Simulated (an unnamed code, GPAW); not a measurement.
# A 5-layer slab of Ti(0001): work function by functional and basis, part 2 of 3

Aim: the work function of both faces of a 5-layer slab of Ti(0001), and its spread over functionals and bases.

GPAW 26.7.0 and the unnamed code; unnamed-code plane waves; slab in vacuum with a dipole correction, relaxation; PAW set soft_1 (the session's first sound run).

So far, upper work function (eV): step 2 (relaxing the atoms) 4.38.

### Step 3. Plane waves, PBE

With the geometry fixed, the planar mean of the potential gives the vacuum level on each side.

This step: GPAW, PAW setups; slab in vacuum (GPAW 26.7.0).

Contents of run.py:

```python
import json
import numpy as np
from ase import Atoms
from gpaw import GPAW, PW

slab = Atoms(
    ['Ti', 'Ti', 'Ti', 'Ti', 'Ti'],
    positions=[
        [0.00000, 0.00000, 7.00000],
        [2.95000, 1.70318, 9.34230],
        [0.00000, 0.00000, 11.67101],
        [2.95000, 1.70318, 14.05415],
        [0.00000, 0.00000, 16.21827]],
    cell=[[2.95, 0.0, 0.0], [1.475, 2.55477, 0.0], [0.0, 0.0, 23.3692]],
    pbc=[True, True, False])

slab.calc = GPAW(mode=PW(400), xc='PBE', kpts={'size': (12, 12, 1), 'gamma': True},
                 occupations={'name': 'fermi-dirac', 'width': 0.1}, nbands='160%',
                 convergence={'density': 1e-05}, maxiter=200,
                 poissonsolver={'dipolelayer': 'xy'},
                 symmetry={'tolerance': 1e-3}, txt='slab.txt')
result = {}
energy = slab.get_potential_energy()
fermi = slab.calc.get_fermi_level()
v = slab.calc.get_electrostatic_potential().mean((0, 1)) - fermi
n = slab.calc.get_pseudo_density().mean((0, 1))
L = slab.cell[2, 2]
z = np.arange(len(v)) * L / len(v)
low, high = slab.positions[:, 2].min(), slab.positions[:, 2].max()
below, above = np.interp([low - 4.8, high + 4.8], z, v)
slopes = [np.interp(x, z, np.gradient(v, z)) for x in (low - 4.8, high + 4.8)]
eps = np.array([[slab.calc.get_eigenvalues(k, s) for k in range(len(slab.calc.get_ibz_k_points()))]
                for s in range(slab.calc.get_number_of_spins())]) - fermi
top, bottom = eps[eps < 0].max(), eps[eps > 0].min()
dipole = slab.get_dipole_moment()[2]
print(f'energy {energy:.4f} eV, Fermi level {fermi:.4f} eV, dipole {dipole:.5f} e A')
print(f'potential 4.8 A off the faces, from the Fermi level: lower {below:.4f} eV, upper {above:.4f} eV')
print(f'slope of the potential there: lower {slopes[0]:.5f}, upper {slopes[1]:.5f} eV/A')
print(f'nearest levels on the mesh: {top:.4f} and {bottom:.4f} eV')
print('magnetic moment', round(slab.get_magnetic_moment(), 3))
result.update(energy=energy, fermi=fermi, dipole=dipole, below=below, above=above, slopes=slopes, edges=[top, bottom],
              z=z.tolist(), v=v.tolist(), n=n.tolist(), positions=slab.positions.tolist(),
              forces=slab.get_forces(apply_constraint=False).tolist(), moments=slab.get_magnetic_moments().tolist())
json.dump(result, open('result.json', 'w'))
```

Started as:

```sh
$ OMP_NUM_THREADS=1 OPENBLAS_NUM_THREADS=1 python run.py
```

What it wrote:

```text
energy -31.1615 eV, Fermi level 2.1265 eV, dipole 0.00183 e A
potential 4.8 A off the faces, from the Fermi level: lower 4.4235 eV, upper 4.3826 eV
slope of the potential there: lower -0.00274, upper 0.00302 eV/A
nearest levels on the mesh: -0.0005 and 0.0124 eV
magnetic moment 0.0
```

Numbers from this step:

```
dipole along the normal                    : 0.001829 e·Å
levels nearest the Fermi level on the mesh : -4.85e-4, 0.01244 eV from the Fermi level
upper work function                        : 4.383 eV
lower work function                        : 4.423 eV
```

The electrostatic potential energy of an electron (without an applied field's), less the Fermi level, planar mean oscillates, so the rows of the table below give means over windows of 2.27 Å about each position, cut where the curve ends. Its maxima inside the range that stand out by 2 % of the span (Å: eV): 8.2: -0.220, 10.5: -0.474, 12.9: -0.214, 15.1: -1.38. Its minima: 7.0: -19.6, 9.3: -19.4, 11.7: -19.4, 14.1: -19.4, 16.2: -19.6.

Table of electrostatic potential energy of an electron (without an applied field's), less the Fermi level, planar mean by z; means over each step:

z (Å), electrostatic potential energy of an electron (without an applied field's), less the Fermi level, planar mean (eV) and a bar from the least value:
```
     1.14        4.4 ##############################
     3.41        4.4 ##############################
     5.68       -1.1 ##################
     7.95       -8.0 ###
    10.22       -8.2 ##
    12.49       -8.0 ###
    14.76       -9.3 
    17.03       -6.1 #######
    19.30        4.2 ##############################
    21.57        4.4 ##############################
```

The pseudo valence density, planar mean oscillates, so the rows of the table below give means over windows of 2.38 Å about each position, cut where the curve ends. Its maxima inside the range that stand out by 2 % of the span (Å: e/Å³): 6.9: 1.58, 9.3: 1.61, 11.7: 1.63, 14.1: 1.62, 16.2: 1.63. Its minima: 8.2: 0.192, 10.6: 0.194, 12.8: 0.183, 15.1: 0.227.

Pseudo valence density, planar mean against z; means over each step:

```csv
z (Å),"pseudo valence density, planar mean (e/Å³)"
1.19,9.8e-6
3.57,0.00200
5.95,0.421
8.33,0.693
10.71,0.698
13.09,0.667
15.47,0.763
17.85,0.102
20.23,5.6e-4
22.61,3.6e-6
```

Force by atom:

```csv
atom,x (eV/Å),y (eV/Å),z (eV/Å),size
Ti1,0.000,0.000,0.533,0.533
Ti2,0.000,0.000,-0.542,0.542
Ti3,0.000,0.000,0.001,0.001
Ti4,0.000,0.000,-0.017,0.017
Ti5,0.000,0.000,0.024,0.024
```

The potential is flat to 0.003 eV/Å where it is read, so the vacuum is wide enough. The geometry is the other program's minimum; here the largest force on a free atom is 0.024 eV/Å.

### Step 4. Self-consistent run: xc = "vdW-DF2"

The same geometry under vdW-DF2, to see how far the functional moves the levels against the vacuum (the van der Waals functionals take revPBE setups).

Changes to run.py since step 3:

```diff
@@ -16,3 +16,3 @@
 
-slab.calc = GPAW(mode=PW(400), xc='PBE', kpts={'size': (12, 12, 1), 'gamma': True},
+slab.calc = GPAW(mode=PW(400), xc='vdW-DF2', kpts={'size': (12, 12, 1), 'gamma': True},
                  occupations={'name': 'fermi-dirac', 'width': 0.1}, nbands='160%',
```

What it wrote:

```text
energy -232.3986 eV, Fermi level 2.0211 eV, dipole 0.00255 e A
potential 4.8 A off the faces, from the Fermi level: lower 4.6401 eV, upper 4.5820 eV
slope of the potential there: lower -0.00507, upper 0.00523 eV/A
nearest levels on the mesh: -0.0106 and 0.0093 eV
magnetic moment 0.0
```

Numbers from this step:

```
dipole along the normal                    : 0.002551 e·Å
levels nearest the Fermi level on the mesh : -0.01061, 0.009312 eV from the Fermi level
upper work function                        : 4.582 eV
lower work function                        : 4.640 eV
```

The electrostatic potential energy of an electron (without an applied field's), less the Fermi level, planar mean by z:

```csv
z (Å),"electrostatic potential energy of an electron (without an applied field's), less the Fermi level, planar mean (eV)"
0.0,4.61
0.5,4.64
1.0,4.64
1.5,4.64
2.0,4.64
2.5,4.64
3.0,4.63
3.5,4.61
4.0,4.54
4.5,4.36
5.0,3.88
5.5,2.61
6.0,-0.654
6.5,-9.28
7.0,-19.4
7.5,-8.88
8.0,-0.823
8.5,-2.22
9.0,-13.2
9.5,-17.8
10.0,-5.33
10.5,-0.589
11.0,-5.01
11.5,-17.4
12.0,-13.6
12.5,-2.52
13.0,-0.636
13.5,-7.58
14.0,-19.0
14.5,-10.3
15.0,-1.94
15.5,-4.36
16.0,-16.6
16.5,-15.2
17.0,-3.44
17.5,1.50
18.0,3.41
18.5,4.16
19.0,4.43
19.5,4.53
20.0,4.56
20.5,4.58
21.0,4.58
21.5,4.58
22.0,4.58
22.5,4.58
23.0,4.59
```

Table of pseudo valence density, planar mean by z:

```csv
z (Å),"pseudo valence density, planar mean (e/Å³)"
0.00,0
0.65,2.9e-6
1.30,9.2e-6
1.95,3.4e-5
2.60,1.3e-4
3.03,3.2e-4
3.68,0.00121
4.33,0.00443
4.98,0.0155
5.63,0.0510
6.28,0.269
6.92,1.59
7.57,0.492
8.22,0.187
8.66,0.352
9.30,1.61
9.95,0.437
10.60,0.189
11.25,0.789
11.90,1.28
12.55,0.222
13.20,0.231
13.85,1.34
14.50,0.748
14.93,0.254
15.58,0.422
16.23,1.63
16.88,0.340
17.53,0.0575
18.18,0.0175
18.83,0.00502
19.47,0.00138
20.12,3.6e-4
20.56,1.5e-4
21.21,3.7e-5
21.85,1.0e-5
22.50,3.1e-6
23.15,0
```

Force by atom:

```csv
atom,x (eV/Å),y (eV/Å),z (eV/Å),size
Ti1,0.000,0.000,0.318,0.318
Ti2,0.000,0.000,-0.528,0.528
Ti3,0.000,0.000,0.034,0.034
Ti4,0.000,0.000,-0.131,0.131
Ti5,0.000,0.000,0.315,0.315
```

The upper face's work function is 4.582 eV, against 4.383 eV in the first plane-wave PBE run at this geometry.

### Step 5. OptPBE vdW: xc = "optPBE-vdW"

The same geometry under optPBE-vdW, to see how far the functional moves the levels against the vacuum (the van der Waals functionals take revPBE setups).

Changes to run.py since step 4:

```diff
@@ -16,3 +16,3 @@
 
-slab.calc = GPAW(mode=PW(400), xc='vdW-DF2', kpts={'size': (12, 12, 1), 'gamma': True},
+slab.calc = GPAW(mode=PW(400), xc='optPBE-vdW', kpts={'size': (12, 12, 1), 'gamma': True},
                  occupations={'name': 'fermi-dirac', 'width': 0.1}, nbands='160%',
```

What it wrote:

```text
energy -68.4993 eV, Fermi level 2.0382 eV, dipole 0.00209 e A
potential 4.8 A off the faces, from the Fermi level: lower 4.5699 eV, upper 4.5230 eV
slope of the potential there: lower -0.00454, upper 0.00480 eV/A
nearest levels on the mesh: -0.0004 and 0.0183 eV
magnetic moment 0.0
```

Numbers from this step:

```
dipole along the normal                    : 0.002085 e·Å
levels nearest the Fermi level on the mesh : -4.31e-4, 0.01834 eV from the Fermi level
upper work function                        : 4.523 eV
lower work function                        : 4.570 eV
```

The electrostatic potential energy of an electron (without an applied field's), less the Fermi level, planar mean oscillates, so the rows of the table below give means over windows of 2.27 Å about each position, cut where the curve ends. Its maxima inside the range that stand out by 2 % of the span (Å: eV): 8.2: -0.243, 10.5: -0.487, 12.9: -0.224, 15.1: -1.40. Its minima: 7.0: -19.5, 9.3: -19.3, 11.7: -19.3, 14.1: -19.3, 16.2: -19.5.

Electrostatic potential energy of an electron (without an applied field's), less the Fermi level, planar mean against z; means over each step:

```csv
z (Å),"electrostatic potential energy of an electron (without an applied field's), less the Fermi level, planar mean (eV)"
1.14,4.57
3.41,4.51
5.68,-0.983
7.95,-7.97
10.22,-8.20
12.49,-7.91
14.76,-9.23
17.03,-6.00
19.30,4.35
21.57,4.52
```

The upper face's work function is 4.523 eV, against 4.383 eV in the first plane-wave PBE run at this geometry.

### Step 6. Self-consistent run: xc = "revPBE"

The same geometry under revPBE, to see how far the functional moves the levels against the vacuum.

Changes to run.py since step 5:

```diff
@@ -16,3 +16,3 @@
 
-slab.calc = GPAW(mode=PW(400), xc='optPBE-vdW', kpts={'size': (12, 12, 1), 'gamma': True},
+slab.calc = GPAW(mode=PW(400), xc='revPBE', kpts={'size': (12, 12, 1), 'gamma': True},
                  occupations={'name': 'fermi-dirac', 'width': 0.1}, nbands='160%',
```

What it wrote:

```text
energy -29.6320 eV, Fermi level 2.2143 eV, dipole 0.00153 e A
potential 4.8 A off the faces, from the Fermi level: lower 4.3227 eV, upper 4.2890 eV
slope of the potential there: lower -0.00293, upper 0.00322 eV/A
nearest levels on the mesh: -0.0002 and 0.0092 eV
magnetic moment 0.0
```

This step gave:

```
dipole along the normal                    : 0.001532 e·Å
levels nearest the Fermi level on the mesh : -2.36e-4, 0.009198 eV from the Fermi level
upper work function                        : 4.289 eV
lower work function                        : 4.323 eV
```

Table of electrostatic potential energy of an electron (without an applied field's), less the Fermi level, planar mean by z:

```csv
z (Å),"electrostatic potential energy of an electron (without an applied field's), less the Fermi level, planar mean (eV)"
0.0,4.31
0.5,4.32
1.0,4.32
1.5,4.32
2.0,4.32
2.5,4.32
3.0,4.32
3.5,4.30
4.0,4.25
4.5,4.11
5.0,3.68
5.5,2.44
6.0,-0.843
6.5,-9.51
7.0,-19.6
7.5,-8.98
8.0,-0.780
8.5,-2.23
9.0,-13.4
9.5,-18.0
10.0,-5.40
10.5,-0.562
11.0,-5.07
11.5,-17.6
12.0,-13.8
12.5,-2.55
13.0,-0.633
13.5,-7.70
14.0,-19.2
14.5,-10.4
15.0,-1.89
15.5,-4.35
16.0,-16.8
16.5,-15.4
17.0,-3.65
17.5,1.34
18.0,3.25
18.5,3.94
19.0,4.17
19.5,4.25
20.0,4.28
20.5,4.29
21.0,4.29
21.5,4.29
22.0,4.29
22.5,4.29
23.0,4.29
```

The upper face's work function is 4.289 eV, against 4.383 eV in the first plane-wave PBE run at this geometry.

### Step 7. Real-space grid: mode = "fd"

A real-space grid is a second complete basis, so it checks the plane-wave result.

Changes to run.py since step 6:

```diff
@@ -3,3 +3,3 @@
 from ase import Atoms
-from gpaw import GPAW, PW
+from gpaw import GPAW
 
@@ -16,3 +16,3 @@
 
-slab.calc = GPAW(mode=PW(400), xc='revPBE', kpts={'size': (12, 12, 1), 'gamma': True},
+slab.calc = GPAW(mode='fd', h=0.18, xc='PBE', kpts={'size': (12, 12, 1), 'gamma': True},
                  occupations={'name': 'fermi-dirac', 'width': 0.1}, nbands='160%',
```

What it wrote:

```text
energy -31.6969 eV, Fermi level -4.4010 eV, dipole 0.00172 e A
potential 4.8 A off the faces, from the Fermi level: lower 4.4205 eV, upper 4.3796 eV
slope of the potential there: lower -0.00253, upper 0.00254 eV/A
nearest levels on the mesh: -0.0017 and 0.0129 eV
magnetic moment 0.0
```

Numbers from this step:

```yaml
dipole_along_the_normal: 0.001723 e·Å
levels_nearest_the_fermi_level_on_the_mesh: -0.001700, 0.01295 eV from the Fermi level
upper_work_function: 4.380 eV
lower_work_function: 4.420 eV
```

The upper face's work function is 4.380 eV, against 4.383 eV in the first plane-wave PBE run at this geometry.

### Step 8. Atomic orbitals: mode = "lcao"

Atom-centred orbitals end a few angstrom from the surface, which tests how much the density's tail matters.

Changes to run.py since step 7:

```diff
@@ -16,4 +16,4 @@
 
-slab.calc = GPAW(mode='fd', h=0.18, xc='PBE', kpts={'size': (12, 12, 1), 'gamma': True},
-                 occupations={'name': 'fermi-dirac', 'width': 0.1}, nbands='160%',
+slab.calc = GPAW(mode='lcao', basis='dzp', h=0.18, xc='PBE', kpts={'size': (12, 12, 1), 'gamma': True},
+                 occupations={'name': 'fermi-dirac', 'width': 0.1}, nbands='120%',
                  convergence={'density': 1e-05}, maxiter=200,
```

What it wrote:

```text
energy -30.9977 eV, Fermi level -4.3902 eV, dipole 0.00160 e A
potential 4.8 A off the faces, from the Fermi level: lower 4.4089 eV, upper 4.3711 eV
slope of the potential there: lower -0.00102, upper 0.00098 eV/A
nearest levels on the mesh: -0.0006 and 0.0117 eV
magnetic moment 0.0
```

Numbers from this step:

* dipole along the normal: 0.001596 e·Å
* levels nearest the Fermi level on the mesh: -6.13e-4, 0.01167 eV from the Fermi level
* upper work function: 4.371 eV
* lower work function: 4.409 eV

Electrostatic potential energy of an electron (without an applied field's), less the Fermi level, planar mean against z:

```csv
z (Å),"electrostatic potential energy of an electron (without an applied field's), less the Fermi level, planar mean (eV)"
0.0,4.39
0.5,4.41
1.0,4.41
1.5,4.41
2.0,4.41
2.5,4.41
3.0,4.40
3.5,4.39
4.0,4.34
4.5,4.20
5.0,3.77
5.5,2.55
6.0,-0.740
6.5,-9.47
7.0,-19.6
7.5,-8.91
8.0,-0.751
8.5,-2.13
9.0,-13.3
9.5,-18.0
10.0,-5.31
10.5,-0.493
11.0,-4.99
11.5,-17.6
12.0,-13.7
12.5,-2.43
13.0,-0.563
13.5,-7.58
14.0,-19.2
14.5,-10.4
15.0,-1.84
15.5,-4.30
16.0,-16.7
16.5,-15.4
17.0,-3.57
17.5,1.44
18.0,3.35
18.5,4.03
19.0,4.26
19.5,4.34
20.0,4.36
20.5,4.37
21.0,4.37
21.5,4.37
22.0,4.37
22.5,4.37
23.0,4.37
```

The upper face's work function is 4.371 eV, against 4.383 eV in the first plane-wave PBE run at this geometry.

### Step 9. Result by level

Results by setting:

```csv
no.,run,upper work function (eV),lower work function (eV)
1,pw,4.383,4.423
2,vdW DF2,4.582,4.640
3,optPBE vdW,4.523,4.570
4,revPBE,4.289,4.323
5,fd,4.380,4.420
6,lcao,4.371,4.409
```

(Continued in part 3 of 3.)

[Logs are printed without paths, hosts, clocks, repeated set-up lines and the standing remarks that a program may print on its own settings, such as how far it seeks lower states.]

[Hosts, paths, dates, database ids (printed as entryN), source tags and the programs' standing remarks are cut or masked in the printed files.]
